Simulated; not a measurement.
# Stack of F-CC-F chair under H-CC-H chair, upper layer turned by 180° in a perpendicular field, part 3 of 4

Aim: how the stack of F-CC-F chair under H-CC-H chair, upper layer turned by 180° screens a field along its normal, and what the field does to its bands. A positive field points along +c.

Plane-wave DFT, LDA, built-in PAW.

So far, gap along the path (eV): step 3 (single point, field 0) 0.262; step 4 (field 0.1 V/Å) 0.150; step 5 (field -0.1 V/Å) 0.407; step 7 (field -0.3 V/Å) 0.737.

## Step 8: Response, atoms held

This step: plane-wave DFT, LDA, built-in PAW; response to a field along the normal, atoms held.

The dipoles give the slope, and the difference of two potentials shows where the field is screened.

This step gave:

| Item | Value |
| --- | --- |
| equivalent conductor thickness p/(ε₀AE) | 7.304 Å |
| distance between the outer atoms | 8.075 Å |

Dipole of the cell against applied field:

```tsv
applied field (V/Å)	dipole of the cell (e·Å)
-0.300	-0.0668
-0.100	-0.0243
0.000	-0.00246
0.100	0.0204
0.500	0.119
```

Local field over the applied field, running mean. From the potentials at -0.1 and 0.1 V/Å; running mean over 2.5 Å. The local field over applied field by z:

z (Å), local field over applied field and a bar from the least value:
```
      4.5      1.000 ##############################
      5.0      1.000 ##############################
      5.5      1.000 ##############################
      6.0      0.998 ##############################
      6.5      0.991 ##############################
      7.0      0.959 #############################
      7.5      0.867 #########################
      8.0      0.728 #####################
      8.5      0.580 ################
      9.0      0.439 ###########
      9.5      0.284 ######
     10.0      0.209 ###
     10.5      0.189 ##
     11.0      0.177 ##
     11.5      0.182 ##
     12.0      0.267 #####
     12.5      0.338 #######
     13.0      0.369 ########
     13.5      0.360 ########
     14.0      0.325 #######
     14.5      0.239 ####
     15.0      0.158 #
     15.5      0.122 
     16.0      0.136 
     16.5      0.214 ###
     17.0      0.356 ########
     17.5      0.515 #############
     18.0      0.674 ###################
     18.5      0.829 ########################
     19.0      0.928 ############################
     19.5      0.974 #############################
     20.0      0.991 ##############################
     20.5      0.997 ##############################
     21.0      0.999 ##############################
     21.5      1.000 ##############################
     22.0      1.000 ##############################
```

The induced electron density oscillates, so the rows of the table below give means over windows of 0.5 Å about each position, cut where the curve ends. Its maxima inside the range that stand out by 2 % of the span (Å: e/Å³ per V/Å): 8.55: 0.00450, 9.27: 0.00147, 10.29: 0.00392, 11.44: 0.00100, 12.17: 2.5e-5, 14.20: 0.00284, 15.50: 0.00203, 16.51: 0.00106. Its minima: 8.98: 5.5e-5, 9.71: -0.00103, 10.86: -0.00358, 11.88: -5.9e-4, 12.60: -0.00306, 14.92: -5.0e-4, 15.94: -0.00324, 17.38: -0.00389.

Electrons, planar mean, per unit field. The induced electron density by z; means over each step:

```tsv
z (Å)	induced electron density (e/Å³ per V/Å)
5.0	3.2e-7
5.5	1.3e-6
6.0	5.6e-6
6.5	2.7e-5
7.0	1.3e-4
7.5	6.3e-4
8.0	0.00224
8.5	0.00399
9.0	0.00113
9.5	-7.3e-5
10.0	9.8e-4
10.5	0.00141
11.0	-0.00199
11.5	6.7e-4
12.0	-3.6e-4
12.5	-0.00219
13.0	-0.00160
13.5	9.0e-4
14.0	0.00255
14.5	0.00153
15.0	-1.9e-4
15.5	0.00101
16.0	-0.00198
16.5	5.8e-4
17.0	-0.00202
17.5	-0.00360
18.0	-0.00225
18.5	-9.8e-4
19.0	-3.7e-4
19.5	-1.2e-4
20.0	-3.8e-5
20.5	-1.1e-5
21.0	-3.3e-6
21.5	-9.3e-7
22.0	-3.3e-7
```

The smaller of the gaps on the path and on the k-mesh, counted as 0 under 0.03 eV. Gap against applied field:

```tsv
applied field (V/Å)	gap (eV)
-0.300	0.737
-0.100	0.407
0.000	0.263
0.100	0.150
0.500	0
```

By hand: between -0.1 and 0.1 V/Å the dipole changes by 0.04476 e·Å, a slope of 0.2238 e·Å²/V. A perfect conductor of thickness t has p = ε₀AEt, so t = 180.95 × 0.2238 / 5.545 = 7.30 Å (e/ε₀ = 180.95 V·Å, A in Å²).

The induced dipole is that of a conductor 7.30 Å thick.

## Step 9: Relaxing in the field, field 0.1 V/Å

This step: plane-wave DFT, LDA, built-in PAW.

Now the atoms may follow the field. A weak field makes forces of meV/Å to tens of meV/Å, so the force tolerance is set well below the usual one.

input.yaml

```yaml
crystal:
  lattice:
    - [2.5303567107, 0.0, 0.0]
    - [-1.2651783553, 2.1913531921, 0.0]
    - [0.0, 0.0, 26.0754484735]
  atoms:
    - { symbol: F, position: [0.6666666667, 0.3333333333, 0.3451522611] }
    - { symbol: C, position: [0.6666666667, 0.3333333333, 0.3970343025] }
    - { symbol: C, position: [0.3333333333, 0.6666666667, 0.4159630788] }
    - { symbol: F, position: [0.3333333333, 0.6666666667, 0.4679120886] }
    - { symbol: H, position: [0.6666666667, 0.3333333333, 0.5521752877] }
    - { symbol: C, position: [0.6666666667, 0.3333333333, 0.594936926] }
    - { symbol: C, position: [0.0, 0.0, 0.6120776494] }
    - { symbol: H, position: [0.0, 0.0, 0.6548477389] }
kpoints:
  mp_grid: { grid: [18, 18, 1] }
hamiltonian:
  xc: lda
scf:
  occupations: { method: fermi_dirac, width: 0.05 }
  convergence: { dr2_threshold: 1.0e-10 }
efield:
  axis: 3
  dipole_correction: true
  ramp_position: 0.97
  ramp_width: 0.06
  amplitude: 0.1
relax:
  f_tol: 0.001
  max_steps: 60
output:
  write_potential: true
  write_density: true
  volumetric_format: npy
```

Command:

```console
> dft run input.yaml --threads 2 --pin off --max-ram 3072MiB --backend cpu --events-out ev --progress --plain --runs-dir out
```

Numbers of over 12 decimals in the logs are rounded to 6 here.

The program printed:

```text
[...]
Crystal: 8 atoms, lattice volume = 144.586 Å³
Basis set: ecut = 420 eV, 2865 PW (Γ)
Bands: 24, of which v1, the nominal top of the filled ones, is band 16 counted from 1 (15 counted from 0)
Symmetry: 6 space group operations
[...]
k-points: 37 of 324 (time reversal used)
[...]
SCF iter   1: F=—  HF=-2591.976959 eV  |F-HF|=—  |Δ(HF+E_count)|=         —  Δρ=8.34e-2  dr2=7.75e0  ethr=3.10e-3  p=0.029 e·Å  D=3.60e-2 V/Å  ΔV_dip=-0.94 eV  dr2_dipole=1.97e-3  V_vac-E_F(+/−)=7.88/6.50 eV  ⟨swp⟩=7.3  Hψ=4922  notcnv=0  defer=6
[...]
SCF iter  12: F=-2589.123662 eV  HF=-2589.123662 eV  |F-HF|=2.07e-10  |Δ(HF+E_count)|=   2.09e-9  Δρ=3.08e-7  dr2=8.22e-11  ethr=1.00e-12  p=0.021 e·Å  D=2.59e-2 V/Å  ΔV_dip=-0.67 eV  dr2_dipole=1.44e-12  V_vac-E_F(+/−)=5.70/4.05 eV  ⟨swp⟩=8.0  Hψ=4840  notcnv=0
SCF 1 converged in 12 iterations: F = -2589.123662 eV  dr2 = 8.22e-11
[...]
relax step   1: F+E_penalty+E_count = -2589.12366164 eV  Δ(F+E_penalty+E_count) = +0.000e0 eV  max|allowed force component| = 3.657e-2 eV/Å  Δτ_max = 0.0000 Å  (12 SCF iters, accepted)
[...]
SCF iter   7: F=-2589.123678 eV  HF=-2589.123678 eV  |F-HF|=2.27e-12  |Δ(HF+E_count)|=  6.09e-10  Δρ=2.95e-7  dr2=5.86e-11  ethr=1.00e-12  p=0.021 e·Å  D=2.62e-2 V/Å  ΔV_dip=-0.68 eV  dr2_dipole=2.15e-12  V_vac-E_F(+/−)=5.69/4.06 eV  ⟨swp⟩=6.8  Hψ=5259  notcnv=0
SCF 2 converged in 7 iterations: F = -2589.123678 eV  dr2 = 5.86e-11
relax step   2: F+E_penalty+E_count = -2589.12367784 eV  Δ(F+E_penalty+E_count) = -1.621e-5 eV  max|allowed force component| = 1.762e-2 eV/Å  Δτ_max = 0.0010 Å  (7 SCF iters, accepted)
SCF iter   1: F=—  HF=-2589.123681 eV  |F-HF|=—  |Δ(HF+E_count)|=         —  Δρ=4.61e-5  dr2=1.81e-6  ethr=1.79e-8  p=0.021 e·Å  D=2.62e-2 V/Å  ΔV_dip=-0.68 eV  dr2_dipole=2.37e-7  V_vac-E_F(+/−)=5.69/4.06 eV  ⟨swp⟩=2.1  Hψ=2074  notcnv=0  defer=107
[...]
SCF iter   6: F=-2589.123681 eV  HF=-2589.123681 eV  |F-HF|=4.55e-12  |Δ(HF+E_count)|=  3.99e-10  Δρ=3.41e-7  dr2=7.52e-11  ethr=1.00e-12  p=0.021 e·Å  D=2.64e-2 V/Å  ΔV_dip=-0.69 eV  dr2_dipole=3.23e-12  V_vac-E_F(+/−)=5.69/4.06 eV  ⟨swp⟩=6.5  Hψ=5135  notcnv=0
SCF 3 converged in 6 iterations: F = -2589.123681 eV  dr2 = 7.52e-11
relax step   3: F+E_penalty+E_count = -2589.12368136 eV  Δ(F+E_penalty+E_count) = -3.519e-6 eV  max|allowed force component| = 1.741e-3 eV/Å  Δτ_max = 0.0002 Å  (6 SCF iters, accepted)
SCF iter   1: F=—  HF=-2589.123681 eV  |F-HF|=—  |Δ(HF+E_count)|=         —  Δρ=9.99e-6  dr2=4.77e-8  ethr=3.96e-9  p=0.021 e·Å  D=2.64e-2 V/Å  ΔV_dip=-0.69 eV  dr2_dipole=8.27e-10  V_vac-E_F(+/−)=5.69/4.06 eV  ⟨swp⟩=2.0  Hψ=2074  notcnv=0  defer=107
[...]
SCF iter   5: F=-2589.123681 eV  HF=-2589.123681 eV  |F-HF|=5.96e-11  |Δ(HF+E_count)|=  2.66e-10  Δρ=1.52e-7  dr2=4.24e-11  ethr=1.00e-12  p=0.021 e·Å  D=2.64e-2 V/Å  ΔV_dip=-0.69 eV  dr2_dipole=7.90e-14  V_vac-E_F(+/−)=5.69/4.06 eV  ⟨swp⟩=6.1  Hψ=5101  notcnv=0
SCF 4 converged in 5 iterations: F = -2589.123681 eV  dr2 = 4.24e-11
relax step   4: F+E_penalty+E_count = -2589.12368140 eV  Δ(F+E_penalty+E_count) = -3.612e-8 eV  max|allowed force component| = 5.067e-4 eV/Å  Δτ_max = 0.0000 Å  (5 SCF iters, accepted)
[...]
the band table was solved once a step of the walk had ended and its energy, with any forces and stress, was formed, with the checks that follow a solve (7000 applications of the Hamiltonian). They found nothing against the state; the energy, forces and stress were not computed again (output.eigenvalues in the input reference)
[...]
SCF converged after 5 iterations
Free energy (F): -2589.123681 eV
[...]
Internal energy: -2589.123117 eV  (E = F + TS)
E sigma→0 (E₀):  -2589.123399 eV
Entropy (-TS):   -0.000564 eV (-0.070 meV/atom)
Fermi energy:    -0.437512 eV
Dipole field:    D = 0.026365 V/Å  (p = 0.021067 e·Å, saw-weighted, corrected)
Work function:   not extracted (applied field tilts the vacuum); planar V_es + V_field profile in the machine report
[...]
--- Forces (eV/Å), atoms counted from 1 ---
  atom   1  F      0.00000000    -0.00000000     0.00024093
  atom   2  C      0.00000000     0.00000000     0.00050363
  atom   3  C      0.00000000    -0.00000000    -0.00022152
  atom   4  F     -0.00000000     0.00000000     0.00062175
  atom   5  H      0.00000000     0.00000000     0.00032652
  atom   6  C      0.00000000    -0.00000000     0.00037696
  atom   7  C      0.00000000     0.00000000     0.00008559
  atom   8  H      0.00000000    -0.00000000     0.00034719
  max |Σ_I F_I| component: 2.28e-3 eV/Å
--- Band table (eV; the first three rows and the last of 37) ---
  k-point 0: bands = [... 12 lower, -3.4464, -3.1624, -0.5359, -0.5359, -0.3800, 3.5273, 3.8312, 4.1707, ... 4 higher]
  k-point 1: bands = [... 12 lower, -3.5318, -3.1252, -0.8856, -0.6860, -0.1952, 3.6119, 3.9222, 4.2149, ... 4 higher]
  k-point 2: bands = [... 12 lower, -3.7507, -3.0290, -1.8080, -1.0822, 0.2322, 3.8528, 4.1583, 4.3710, ... 4 higher]
  k-point 36: bands = [... 12 lower, -7.4395, -6.8166, -4.3878, -4.3716, 5.5927, 5.6699, 7.3069, 7.4556, ... 4 higher]
--- Relaxed structure (4 steps of the walk, 4 accepted, 0 SCFs on fresh bases) ---
  F+E_penalty+E_count = -2589.12368140 eV   max|allowed force component| = 5.067e-4 eV/Å
  atoms:
    - { symbol: F, position: [0.666667, 0.333333, 0.345170] }
    - { symbol: C, position: [0.666667, 0.333333, 0.397083] }
    - { symbol: C, position: [0.333333, 0.666667, 0.416001] }
    - { symbol: F, position: [0.333333, 0.666667, 0.467941] }
    - { symbol: H, position: [0.666667, 0.333333, 0.552135] }
    - { symbol: C, position: [0.666667, 0.333333, 0.594902] }
    - { symbol: C, position: [-2.3120476449005692e-17, -1.8499132126794412e-17, 0.612057] }
    - { symbol: H, position: [-2.3113949665160863e-17, -1.8495868734871928e-17, 0.654812] }
```

Run time: 49 s. Hardware: 2 threads of Arm Neoverse N1, shared host; peak memory 0.37 GiB; 76 s of CPU time.

Hardly anything moved in the relaxation; the energy changed by under 0.2 meV an atom.

Numbers from this step:

| Property | Result |
| --- | --- |
| energy at zero smearing | -2589.1234 eV |
| dipole along the normal | 0.02107 e·Å |

The relaxation took 4 steps and lowered the energy by 2.0e-5 eV; the largest force on the free atoms ends at 5.1e-4 eV/Å.

The dipole is 0.0211 e·Å, 0.0235 e·Å from its value without field, and the gap on the mesh 0.156 eV.

## Step 10: Field on, atoms free, field -0.1 V/Å

The opposite sign, again from the field-free geometry; the difference of the two cancels what relaxes without a field.

Edit input.yaml of step 9 so:

```diff
@@ -26,3 +26,3 @@
   ramp_width: 0.06
-  amplitude: 0.1
+  amplitude: -0.1
 relax:
```

The program printed:

```text
[...]
Crystal: 8 atoms, lattice volume = 144.586 Å³
Basis set: ecut = 420 eV, 2865 PW (Γ)
Bands: 24, of which v1, the nominal top of the filled ones, is band 16 counted from 1 (15 counted from 0)
Symmetry: 6 space group operations
[...]
k-points: 37 of 324 (time reversal used)
[...]
atoms:
    - { symbol: F, position: [0.666667, 0.333333, 0.345426] }
    - { symbol: C, position: [0.666667, 0.333333, 0.397277] }
    - { symbol: C, position: [0.333333, 0.666667, 0.416211] }
    - { symbol: F, position: [0.333333, 0.666667, 0.468181] }
    - { symbol: H, position: [0.666667, 0.333333, 0.551925] }
    - { symbol: C, position: [0.666667, 0.333333, 0.594675] }
[...]
- { symbol: H, position: [-2.3017218541352162e-17, -1.844750317296661e-17, 0.654592] }
[key lines of the parts left out:]
SCF converged after 7 iterations
Free energy (F): -2589.124129 eV
Fermi energy:    -0.449253 eV
Dipole field:    D = -0.031142 V/Å  (p = -0.024884 e·Å, saw-weighted, corrected)
```

The job ended after 70 s (2 threads; peak memory 0.37 GiB; 86 s of CPU time).

Relaxation path:

```tsv
step	energy less that of the first step (eV)	largest force component (eV/Å)
1	0.0000	0.0362
2	0.0000	0.0157
3	0.0000	0.0010
4	0.0000	0.0003
```

Forces are held to the 6 operations that the run works with; a distortion that breaks them can't arise in this run.

The relaxed structure:

```xyz
8
Lattice="2.5304 0.0000 0.0000 -1.2652 2.1914 0.0000 0.0000 0.0000 26.0754" Properties=species:S:1:pos:R:3
F     1.2652    0.7305    9.0071
C     1.2652    0.7305   10.3592
C     0.0000    1.4609   10.8529
F     0.0000    1.4609   12.2080
H     1.2652    0.7305   14.3917
C     1.2652    0.7305   15.5064
C     0.0000    0.0000   15.9532
H     0.0000    0.0000   17.0688
```

Numbers from this step:

```yaml
dipole_along_the_normal: -0.02488 e·Å
```

The relaxation took 4 steps and lowered the energy by 4.0e-5 eV; the largest force on the free atoms ends at 2.8e-4 eV/Å.

The dipole is -0.0249 e·Å, -0.0224 e·Å from its value without field, and the gap on the mesh 0.400 eV.

## Step 11: Response, atoms relaxed

This step: plane-wave DFT, LDA, built-in PAW; response to a field along the normal, atoms relaxed.

The same analysis on the two relaxed runs holds the ionic part too; their mesh is coarser, so small differences from the held value can come from that.

Numbers from this step:

| Quantity | Value |
| --- | --- |
| equivalent conductor thickness p/(ε₀AE) | 7.498 Å |
| distance between the outer atoms | 8.062 Å |

The dipole of the cell by applied field:

```tsv
applied field (V/Å)	dipole of the cell (e·Å)
-0.1000	-0.0249
0.1000	0.0211
```

The local field over applied field oscillates, so the rows of the table below give means over windows of 1.59 Å about each position, cut where the curve ends. Its maxima inside the range that stand out by 2 % of the span (Å: value): 8.1: 0.844, 9.9: 0.754, 11.4: 0.696, 13.0: 0.569, 14.2: 0.502, 15.8: 0.151, 17.5: 0.906. Its minima: 7.4: 0.636, 9.0: 0.157, 10.6: -0.137, 12.3: 0.0243, 13.5: 0.293, 15.1: -0.278, 16.4: -0.217, 18.1: 0.668.

Local field over the applied field, running mean. From the potentials at -0.1 and 0.1 V/Å; running mean over 2.5 Å. Table of local field over applied field by z; means over each step:

```tsv
z (Å)	local field over applied field
4.85	1.000
6.44	0.942
8.03	0.626
9.62	0.409
11.21	0.314
12.80	0.269
14.39	0.169
15.98	-0.0699
17.57	0.668
19.16	0.960
20.75	0.998
```

Electrons, planar mean, per unit field. The induced electron density by z:

```tsv
z (Å)	induced electron density (e/Å³ per V/Å)
5.0	-1.7e-7
5.5	1.3e-5
6.0	3.8e-6
6.5	2.4e-5
7.0	1.9e-4
7.5	0.00123
8.0	0.00910
8.5	0.0712
9.0	-0.00138
9.5	-0.0517
10.0	0.0211
10.5	0.0183
11.0	-0.0375
11.5	0.0111
12.0	0.0855
12.5	-0.100
13.0	-0.0195
13.5	-0.00241
14.0	-0.00548
14.5	-0.00623
15.0	-0.0227
15.5	-0.0312
16.0	0.0289
16.5	0.0223
17.0	0.00684
17.5	0.00375
18.0	-6.2e-4
18.5	-6.3e-4
19.0	-2.8e-4
19.5	-1.0e-4
20.0	-2.6e-5
20.5	-9.6e-6
```

The induced dipole is that of a conductor 7.50 Å thick.

[end of part 3 of 4]

[Logs are printed without paths, hosts, clocks, repeated set-up lines and the standing remarks that a program may print on its own settings, such as how far it seeks lower states.]

[Hosts, paths, dates, database ids (printed as entryN), source tags and the programs' standing remarks are cut or masked in the printed files.]

[Maps of the electrostatic potential energy from the program leave out the sawtooth potential of an applied field or a dipole correction, so their vacuum need not be flat; planar profiles and work functions include it.]
